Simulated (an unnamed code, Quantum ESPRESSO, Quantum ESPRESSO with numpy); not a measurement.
# CdF2 (invented, CdI2 type): band edges in two programs, part 2 of 4

Aim: do two plane-wave programs agree on the gap, masses and deformation potentials of CdF2 (invented, CdI2 type)?

Quantum ESPRESSO 7.5 and the unnamed code; DFT PBE, scalar-relativistic, plane waves, GBRV ultrasoft pseudopotentials (the session's first sound run).

So far, gap on the ground-state mesh (eV): step 2 (ground state, Quantum ESPRESSO) 3.25.

## 3. Bands over the whole zone, Quantum ESPRESSO

A mesh of 18×18×10 points at fixed density shows where the extrema lie and feeds the interpolation.

nscf.in

```
&control
  verbosity = 'high'
   calculation = 'nscf'
   prefix = 'x'
   outdir = './tmp'
   pseudo_dir = './pseudo'
/
&system
  nbnd = 22
   ibrav = 0
   nat = 3
   ntyp = 2
   ecutwfc = 45.0
   ecutrho = 270.0
   occupations = 'fixed'
/
&electrons
  diago_full_acc = .true.
  diago_thr_init = 1.0d-9
   conv_thr = 1.0d-12
   mixing_beta = 0.7
   electron_maxstep = 100
/
ATOMIC_SPECIES
 Cd    112.4140  Cd.upf
 F      18.9984  F.upf
CELL_PARAMETERS angstrom
     3.546731474    0.000000000    0.000000000
    -1.773365737    3.071559557    0.000000000
     0.000000000    0.000000000    4.636120192
ATOMIC_POSITIONS crystal
 Cd     0.000000000   0.000000000   0.000000000
 F      0.333333333   0.666666667   0.216182014
 F      0.666666667   0.333333333   0.783817986
K_POINTS automatic
 18 18 10 0 0 0
```

Command:

```sh
OMP_NUM_THREADS=1 mpirun -n 4 pw.x -nk 4 -in nscf.in > nscf.out
```

What it wrote:

```text
[banner, memory and clock lines left out]
Program PWSCF v.7.5

     Atomic positions and unit cell read from directory:
     ./tmp/x.save/

     Message from routine setup:
     using ibrav=0 with symmetry is DISCOURAGED, use correct ibrav instead

     G-vector sticks info

     bravais-lattice index     =            0
     lattice parameter (alat)  =       6.7024  a.u.
     unit-cell volume          =     340.8306 (a.u.)^3
     number of atoms/cell      =            3
     number of atomic types    =            2
     number of electrons       =        26.00
     number of Kohn-Sham states=           22
     kinetic-energy cutoff     =      45.0000  Ry
     charge density cutoff     =     270.0000  Ry
     Exchange-correlation=  SLA  PW   PBX  PBC
                           (   1   4   3   4   0   0   0)

     celldm(1)=   6.702351  celldm(2)=   0.000000  celldm(3)=   0.000000
     celldm(4)=   0.000000  celldm(5)=   0.000000  celldm(6)=   0.000000

     crystal axes: (cart. coord. in units of alat)
               a(1) = (   1.000000   0.000000   0.000000 )
               a(2) = (  -0.500000   0.866025   0.000000 )
               a(3) = (   0.000000   0.000000   1.307153 )

     reciprocal axes: (cart. coord. in units 2 pi/alat)
               b(1) = (  1.000000  0.577350 -0.000000 )
               b(2) = (  0.000000  1.154701  0.000000 )
               b(3) = (  0.000000 -0.000000  0.765021 )

     PseudoPot. # 1 for Cd read from file:
     ./pseudo/Cd.upf
     Pseudo is Ultrasoft + core correction, Zval = 12.0
     Using radial grid of  889 points,  6 beta functions with:
                l(1) =   0
                l(2) =   0
                l(3) =   1
                l(4) =   1
                l(5) =   2
                l(6) =   2
     Q(r) pseudized with  6 coefficients,  rinner =    1.000   1.000   1.000
                                                       1.000   1.000

     PseudoPot. # 2 for F  read from file:
     ./pseudo/F.upf
     Pseudo is Ultrasoft, Zval =  7.0
     Using radial grid of  799 points,  4 beta functions with:
                l(1) =   0
                l(2) =   0
                l(3) =   1
                l(4) =   1
     Q(r) pseudized with  8 coefficients,  rinner =    0.950   0.950   0.950

     atomic species   valence    mass     pseudopotential
     Cd               12.00   112.41400     Cd( 1.00)
     F                 7.00    18.99840     F ( 1.00)

     12 Sym. Ops., with inversion, found

   Cartesian axes

     site n.     atom                  positions (alat units)
         1        Cd     tau(   1) = (   0.0000000   0.0000000   0.0000000  )
         2        F      tau(   2) = (  -0.0000000   0.5773503   0.2825829  )
         3        F      tau(   3) = (   0.5000000   0.2886751   1.0245699  )

   Crystallographic axes

     site n.     atom                  positions (cryst. coord.)
         1        Cd     tau(   1) = (  0.0000000  0.0000000  0.0000000  )
         2        F      tau(   2) = (  0.3333333  0.6666667  0.2161820  )
         3        F      tau(   3) = (  0.6666667  0.3333333  0.7838180  )

     number of k points=   330
                       cart. coord. in units 2pi/alat
        k(    1) = (   0.0000000   0.0000000   0.0000000), wk =   0.0006173
        k(    2) = (   0.0000000   0.0000000   0.0765021), wk =   0.0012346
        k(    3) = (   0.0000000   0.0000000   0.1530043), wk =   0.0012346
        k(    4) = (   0.0000000   0.0000000   0.2295064), wk =   0.0012346
        k(    5) = (   0.0000000   0.0000000   0.3060086), wk =   0.0012346
        k(    6) = (   0.0000000   0.0000000  -0.3825107), wk =   0.0006173
        [...]

                       cryst. coord.
        k(    1) = (   0.0000000   0.0000000   0.0000000), wk =   0.0006173
        k(    2) = (   0.0000000   0.0000000   0.1000000), wk =   0.0012346
        k(    3) = (   0.0000000   0.0000000   0.2000000), wk =   0.0012346
        k(    4) = (   0.0000000   0.0000000   0.3000000), wk =   0.0012346
        k(    5) = (   0.0000000   0.0000000   0.4000000), wk =   0.0012346
        k(    6) = (   0.0000000   0.0000000  -0.5000000), wk =   0.0006173
        [...]

     Dense  grid:    25539 G-vectors     FFT dimensions: (  36,  36,  45)

     Smooth grid:    13867 G-vectors     FFT dimensions: (  30,  30,  40)

     The potential is recalculated from file :
     ./tmp/x.save/charge-density

     negative rho (up, down):  2.247E-02 0.000E+00
     Starting wfcs are   17 randomized atomic wfcs +    5 random wfcs

     Band Structure Calculation
     Davidson diagonalization with overlap

     Computing kpt #:     1  of    83 on this pool

     Computing kpt #:     2  of    83 on this pool

     Computing kpt #:     3  of    83 on this pool

     Computing kpt #:     4  of    83 on this pool

     Computing kpt #:     5  of    83 on this pool

     Computing kpt #:     6  of    83 on this pool

     Computing kpt #:     7  of    83 on this pool

     Computing kpt #:     8  of    83 on this pool

     Computing kpt #:     9  of    83 on this pool

     Computing kpt #:    10  of    83 on this pool

     Computing kpt #:    11  of    83 on this pool

     Computing kpt #:    12  of    83 on this pool

     Computing kpt #:    13  of    83 on this pool

     Computing kpt #:    14  of    83 on this pool

     Computing kpt #:    15  of    83 on this pool

     Computing kpt #:    16  of    83 on this pool

[...]
Computing kpt #:    76  of    83 on this pool

     Computing kpt #:    77  of    83 on this pool

     Computing kpt #:    78  of    83 on this pool

     Computing kpt #:    79  of    83 on this pool

     Computing kpt #:    80  of    83 on this pool

     Computing kpt #:    81  of    83 on this pool

     Computing kpt #:    82  of    83 on this pool

     Computing kpt #:    83  of    83 on this pool

     ethr =  1.00E-09,  avg # of iterations = 36.5

     End of band structure calculation

          k = 0.0000 0.0000 0.0000 (  1729 PWs)   bands (ev):

   -18.5715 -18.0641  -3.7800  -3.7800  -3.4345  -2.8040  -2.8040   0.0144
     0.4950   0.4950   1.1298   1.6199   1.6199   4.9344  10.8067  14.5291
    16.5025  16.5025  21.1097  21.5426  22.1369  22.1369

          k = 0.0000 0.0000 0.0765 (  1729 PWs)   bands (ev):

   -18.5664 -18.0695  -3.7794  -3.7794  -3.4240  -2.8046  -2.8046   0.0196
     0.4898   0.4898   1.0691   1.6258   1.6258   5.0405  10.5755  14.8096
    16.5174  16.5174  21.0455  21.7079  21.9883  21.9883

          k = 0.0000 0.0000 0.1530 (  1723 PWs)   bands (ev):

   -18.5524 -18.0843  -3.7778  -3.7778  -3.3962  -2.8060  -2.8060   0.0362
     0.4762   0.4762   0.9145   1.6410   1.6410   5.3277  10.0346  15.5018
    16.5578  16.5578  20.9879  21.6516  21.6516  22.0282

          k = 0.0000 0.0000 0.2295 (  1723 PWs)   bands (ev):

   -18.5338 -18.1038  -3.7758  -3.7758  -3.3608  -2.8077  -2.8077   0.0666
     0.4598   0.4598   0.7257   1.6594   1.6594   5.7194   9.4119  16.3802
    16.6110  16.6110  20.9943  21.2994  21.2994  22.3323

     [... levels at further points cut ...]
          k =-0.2778 0.5453-0.3060 (  1733 PWs)   bands (ev):

   -18.2573 -18.2366  -3.2861  -3.2269  -2.8987  -2.8487  -2.7621  -1.1765
    -0.3050  -0.1730   0.1684   1.4411   1.5235   9.4564  11.7421  12.7051
    13.6599  15.4573  16.2433  21.1019  22.6140  23.4089

     highest occupied, lowest unoccupied level (ev):     1.6794    4.9344

     XML data file, pseudopotentials, collected wavefunctions
```

This step gave:

```
gap on the band mesh : 3.255 eV
```

## 4. Effective masses, Quantum ESPRESSO

Central differences along 13 directions give the curvature at each extremum. Two step lengths are used, which the caption names.

bands.in, as its differences from nscf.in of step 3:

```diff
@@ -2,3 +2,3 @@
   verbosity = 'high'
-   calculation = 'nscf'
+   calculation = 'bands'
    prefix = 'x'
@@ -34,3 +34,12 @@
  F      0.666666667   0.333333333   0.783817986
-K_POINTS automatic
- 18 18 10 0 0 0
+K_POINTS crystal
+ 159
+   0.000000000  0.000000000  0.000000000 1
+   0.004515839 -0.002257919  0.000000000 1
+   0.000000000  0.003910831  0.000000000 1
+   0.000000000  0.000000000  0.005902892 1
+   0.003193180  0.001168785  0.000000000 1
+   0.003193180 -0.004361965  0.000000000 1
+   0.003193180 -0.001596590  0.004173975 1
+   0.003193180 -0.001596590 -0.004173975 1
+      [... 151 more points cut here ...]
```

Command:

```sh
OMP_NUM_THREADS=1 mpirun -n 4 pw.x -nk 4 -in bands.in > bands.out
```

What it wrote:

```text
[banner, memory and clock lines left out]
Program PWSCF v.7.5

     Atomic positions and unit cell read from directory:
     ./tmp/x.save/

     Message from routine setup:
     using ibrav=0 with symmetry is DISCOURAGED, use correct ibrav instead

     G-vector sticks info

     bravais-lattice index     =            0
     lattice parameter (alat)  =       6.7024  a.u.
     unit-cell volume          =     340.8306 (a.u.)^3
     number of atoms/cell      =            3
     number of atomic types    =            2
     number of electrons       =        26.00
     number of Kohn-Sham states=           22
     kinetic-energy cutoff     =      45.0000  Ry
     charge density cutoff     =     270.0000  Ry
     Exchange-correlation=  SLA  PW   PBX  PBC
                           (   1   4   3   4   0   0   0)

     celldm(1)=   6.702351  celldm(2)=   0.000000  celldm(3)=   0.000000
     celldm(4)=   0.000000  celldm(5)=   0.000000  celldm(6)=   0.000000

     crystal axes: (cart. coord. in units of alat)
               a(1) = (   1.000000   0.000000   0.000000 )
               a(2) = (  -0.500000   0.866025   0.000000 )
               a(3) = (   0.000000   0.000000   1.307153 )

     reciprocal axes: (cart. coord. in units 2 pi/alat)
               b(1) = (  1.000000  0.577350 -0.000000 )
               b(2) = (  0.000000  1.154701  0.000000 )
               b(3) = (  0.000000 -0.000000  0.765021 )

     PseudoPot. # 1 for Cd read from file:
     ./pseudo/Cd.upf
     Pseudo is Ultrasoft + core correction, Zval = 12.0
     Using radial grid of  889 points,  6 beta functions with:
                l(1) =   0
                l(2) =   0
                l(3) =   1
                l(4) =   1
                l(5) =   2
                l(6) =   2
     Q(r) pseudized with  6 coefficients,  rinner =    1.000   1.000   1.000
                                                       1.000   1.000

     PseudoPot. # 2 for F  read from file:
     ./pseudo/F.upf
     Pseudo is Ultrasoft, Zval =  7.0
     Using radial grid of  799 points,  4 beta functions with:
                l(1) =   0
                l(2) =   0
                l(3) =   1
                l(4) =   1
     Q(r) pseudized with  8 coefficients,  rinner =    0.950   0.950   0.950

     atomic species   valence    mass     pseudopotential
     Cd               12.00   112.41400     Cd( 1.00)
     F                 7.00    18.99840     F ( 1.00)

     12 Sym. Ops., with inversion, found

   Cartesian axes

     site n.     atom                  positions (alat units)
         1        Cd     tau(   1) = (   0.0000000   0.0000000   0.0000000  )
         2        F      tau(   2) = (  -0.0000000   0.5773503   0.2825829  )
         3        F      tau(   3) = (   0.5000000   0.2886751   1.0245699  )

   Crystallographic axes

     site n.     atom                  positions (cryst. coord.)
         1        Cd     tau(   1) = (  0.0000000  0.0000000  0.0000000  )
         2        F      tau(   2) = (  0.3333333  0.6666667  0.2161820  )
         3        F      tau(   3) = (  0.6666667  0.3333333  0.7838180  )

     number of k points=   159
                       cart. coord. in units 2pi/alat
        k(    1) = (   0.0000000   0.0000000   0.0000000), wk =   0.0125786
        k(    2) = (   0.0045158   0.0000000   0.0000000), wk =   0.0125786
        k(    3) = (   0.0000000   0.0045158   0.0000000), wk =   0.0125786
        k(    4) = (   0.0000000   0.0000000   0.0045158), wk =   0.0125786
        k(    5) = (   0.0031932   0.0031932   0.0000000), wk =   0.0125786
        k(    6) = (   0.0031932  -0.0031932   0.0000000), wk =   0.0125786
        [...]

                       cryst. coord.
        k(    1) = (   0.0000000   0.0000000   0.0000000), wk =   0.0125786
        k(    2) = (   0.0045158  -0.0022579   0.0000000), wk =   0.0125786
        k(    3) = (   0.0000000   0.0039108   0.0000000), wk =   0.0125786
        k(    4) = (   0.0000000   0.0000000   0.0059029), wk =   0.0125786
        k(    5) = (   0.0031932   0.0011688   0.0000000), wk =   0.0125786
        k(    6) = (   0.0031932  -0.0043620   0.0000000), wk =   0.0125786
        [...]

     Dense  grid:    25539 G-vectors     FFT dimensions: (  36,  36,  45)

     Smooth grid:    13867 G-vectors     FFT dimensions: (  30,  30,  40)

     The potential is recalculated from file :
     ./tmp/x.save/charge-density

     negative rho (up, down):  2.247E-02 0.000E+00
     Starting wfcs are   17 randomized atomic wfcs +    5 random wfcs

     Band Structure Calculation
     Davidson diagonalization with overlap

     Computing kpt #:     1  of    40 on this pool

     Computing kpt #:     2  of    40 on this pool

     Computing kpt #:     3  of    40 on this pool

     Computing kpt #:     4  of    40 on this pool

     Computing kpt #:     5  of    40 on this pool

     Computing kpt #:     6  of    40 on this pool

     Computing kpt #:     7  of    40 on this pool

     Computing kpt #:     8  of    40 on this pool

     Computing kpt #:     9  of    40 on this pool

     Computing kpt #:    10  of    40 on this pool

     Computing kpt #:    11  of    40 on this pool

     Computing kpt #:    12  of    40 on this pool

     Computing kpt #:    13  of    40 on this pool

     Computing kpt #:    14  of    40 on this pool

     Computing kpt #:    15  of    40 on this pool

     Computing kpt #:    16  of    40 on this pool

[...]
Computing kpt #:    33  of    40 on this pool

     Computing kpt #:    34  of    40 on this pool

     Computing kpt #:    35  of    40 on this pool

     Computing kpt #:    36  of    40 on this pool

     Computing kpt #:    37  of    40 on this pool

     Computing kpt #:    38  of    40 on this pool

     Computing kpt #:    39  of    40 on this pool

     Computing kpt #:    40  of    40 on this pool

     ethr =  1.00E-09,  avg # of iterations = 36.3

     End of band structure calculation

          k = 0.0000 0.0000 0.0000 (  1729 PWs)   bands (ev):

   -18.5715 -18.0641  -3.7800  -3.7800  -3.4345  -2.8040  -2.8040   0.0144
     0.4950   0.4950   1.1298   1.6199   1.6199   4.9344  10.8067  14.5291
    16.5025  16.5025  21.1097  21.5426  22.1369  22.1369

          k = 0.0045 0.0000 0.0000 (  1729 PWs)   bands (ev):

   -18.5715 -18.0641  -3.7799  -3.7799  -3.4344  -2.8041  -2.8041   0.0142
     0.4949   0.4950   1.1298   1.6197   1.6198   4.9349  10.8071  14.5291
    16.5011  16.5026  21.1112  21.5338  22.1371  22.1460

          k = 0.0000 0.0045 0.0000 (  1729 PWs)   bands (ev):

   -18.5715 -18.0641  -3.7799  -3.7799  -3.4344  -2.8041  -2.8041   0.0142
     0.4949   0.4950   1.1298   1.6197   1.6198   4.9349  10.8071  14.5291
    16.5011  16.5026  21.1112  21.5338  22.1371  22.1460

          k = 0.0000 0.0000 0.0045 (  1729 PWs)   bands (ev):

   -18.5715 -18.0641  -3.7800  -3.7800  -3.4344  -2.8040  -2.8040   0.0144
     0.4950   0.4950   1.1296   1.6199   1.6199   4.9348  10.8058  14.5301
    16.5026  16.5026  21.1094  21.5433  22.1363  22.1363

     [... levels at further points cut ...]
          k = 0.0261-0.6034-0.0261 (  1735 PWs)   bands (ev):

   -18.2924 -18.2195  -3.4476  -3.4225  -2.8932  -2.6885  -2.6422  -0.9206
    -0.5059  -0.2896   0.4465   1.3572   1.6679   8.8144  10.7639  13.9919
    15.2614  16.1959  16.7716  17.6284  20.8666  24.2220

     XML data file, pseudopotentials, collected wavefunctions
```

Numbers from this step:

* gap: 3.255 eV
* least direct gap at the extrema: 3.314 eV

Principal masses from central differences at 0.008 and 0.03 1/Å; none where several bands meet, where no mass tensor could be fitted or where the gap at the point is too small for a parabola; 0.04 and 0.08 1/Å away from Γ, extrapolated to zero step, since the plane-wave count jumps with k. Band extrema:

```csv
band,point,k1,k2,k3,valleys in the zone,degeneracy,E - E_VBM (eV),direct gap there (eV),m1 (m_e),m2 (m_e),m3 (m_e),DOS mass of one valley (m_e),conductivity mass (m_e),non-parabolicity (1/eV)
conduction,Γ,0,0,0,1,1,3.255,3.314,0.471,0.471,0.642,0.522,0.517,-
valence,A,0,0,-0.5,1,2,0,4.595,-,-,-,-,-,-
valence,M,0,-0.5,0,3,1,-0.0026,7.169,1.05,5.68,13.2,4.29,2.49,-
```

Cartesian directions of the cell. Directional masses, by row:

| band | point | branch from the edge | offset from the edge (eV) | m along 100 (m_e) | m along 010 (m_e) | m along 001 (m_e) | m along 110 (m_e) | m along 101 (m_e) | m along 011 (m_e) | m along 111 (m_e) |
| --- | --- | --- | --- | --- | --- | --- | --- | --- | --- | --- |
| conduction | Γ | 1 | 0 | 0.471 | 0.471 | 0.642 | 0.471 | 0.543 | 0.543 | 0.517 |
| valence | A | 1 | 0 | 4.44 | 4.44 | 12.4 | 4.44 | 7.3 | 13.8 | 4.47 |
| valence | A | 2 | 0 | 0.989 | 0.989 | 12.4 | 0.989 | 1.78 | 1.6 | 1.53 |
| valence | M | 1 | 0 | 1.05 | 8.52 | 7.43 | 1.87 | 1.84 | 13.1 | 2.72 |

The refined gap is 3.255 eV, within a few meV of the value on the ground-state mesh.

## 5. Transport from the interpolated bands, Quantum ESPRESSO

Boltzmann transport with one relaxation time: doping only moves the chemical potential, and τ drops out of the Seebeck and Hall coefficients.

This step: DFT PBE, scalar-relativistic, plane waves, GBRV ultrasoft pseudopotentials (Quantum ESPRESSO with numpy post-processing).

This step gave:

```
hole density-of-states mass at 300 K     : 18.1 m_e, all valleys
electron density-of-states mass at 300 K : 0.527 m_e, all valleys; rough where light
gap used                                 : 3.255 eV
```

Mean of the diagonal. The Seebeck coefficient by n-type doping:

```
n-type doping (cm^-3)  300 K (μV/K)  600 K (μV/K)  900 K (μV/K)
               1.0e17          -609          -699          -753
               1.0e18          -411          -501          -554
               3.0e18          -318          -407          -460
               1.0e19          -220          -305          -357
               3.0e19          -139          -216          -266
               1.0e20         -71.9          -129          -172
               3.0e20         -36.3         -70.8          -102
               1.0e21         -17.2         -33.9         -50.5
```

Mean of the diagonal. Seebeck coefficient against p-type doping:

```
p-type doping (cm^-3)  300 K (μV/K)  600 K (μV/K)  900 K (μV/K)
               1.0e17          1053          1128          1160
               1.0e18           855           929           962
               3.0e18           760           835           867
               1.0e19           657           731           763
               3.0e19           562           636           669
               1.0e20           459           532           565
               3.0e20           365           438           470
               1.0e21           264           335           366
```

Settings: bands on 18×18×10 points, 1877 star functions (5 a point), sums on 90×90×60; no shift of the gap.

(Continued in part 3 of 4.)

[Launcher and loader lines and one remark on files are left out of these logs.]

[Logs are printed without paths, hosts, clocks, repeated set-up lines and the standing remarks that a program may print on its own settings, such as how far it seeks lower states.]

[Hosts, paths, dates, database ids (printed as entryN), source tags and the programs' standing remarks are cut or masked in the printed files.]
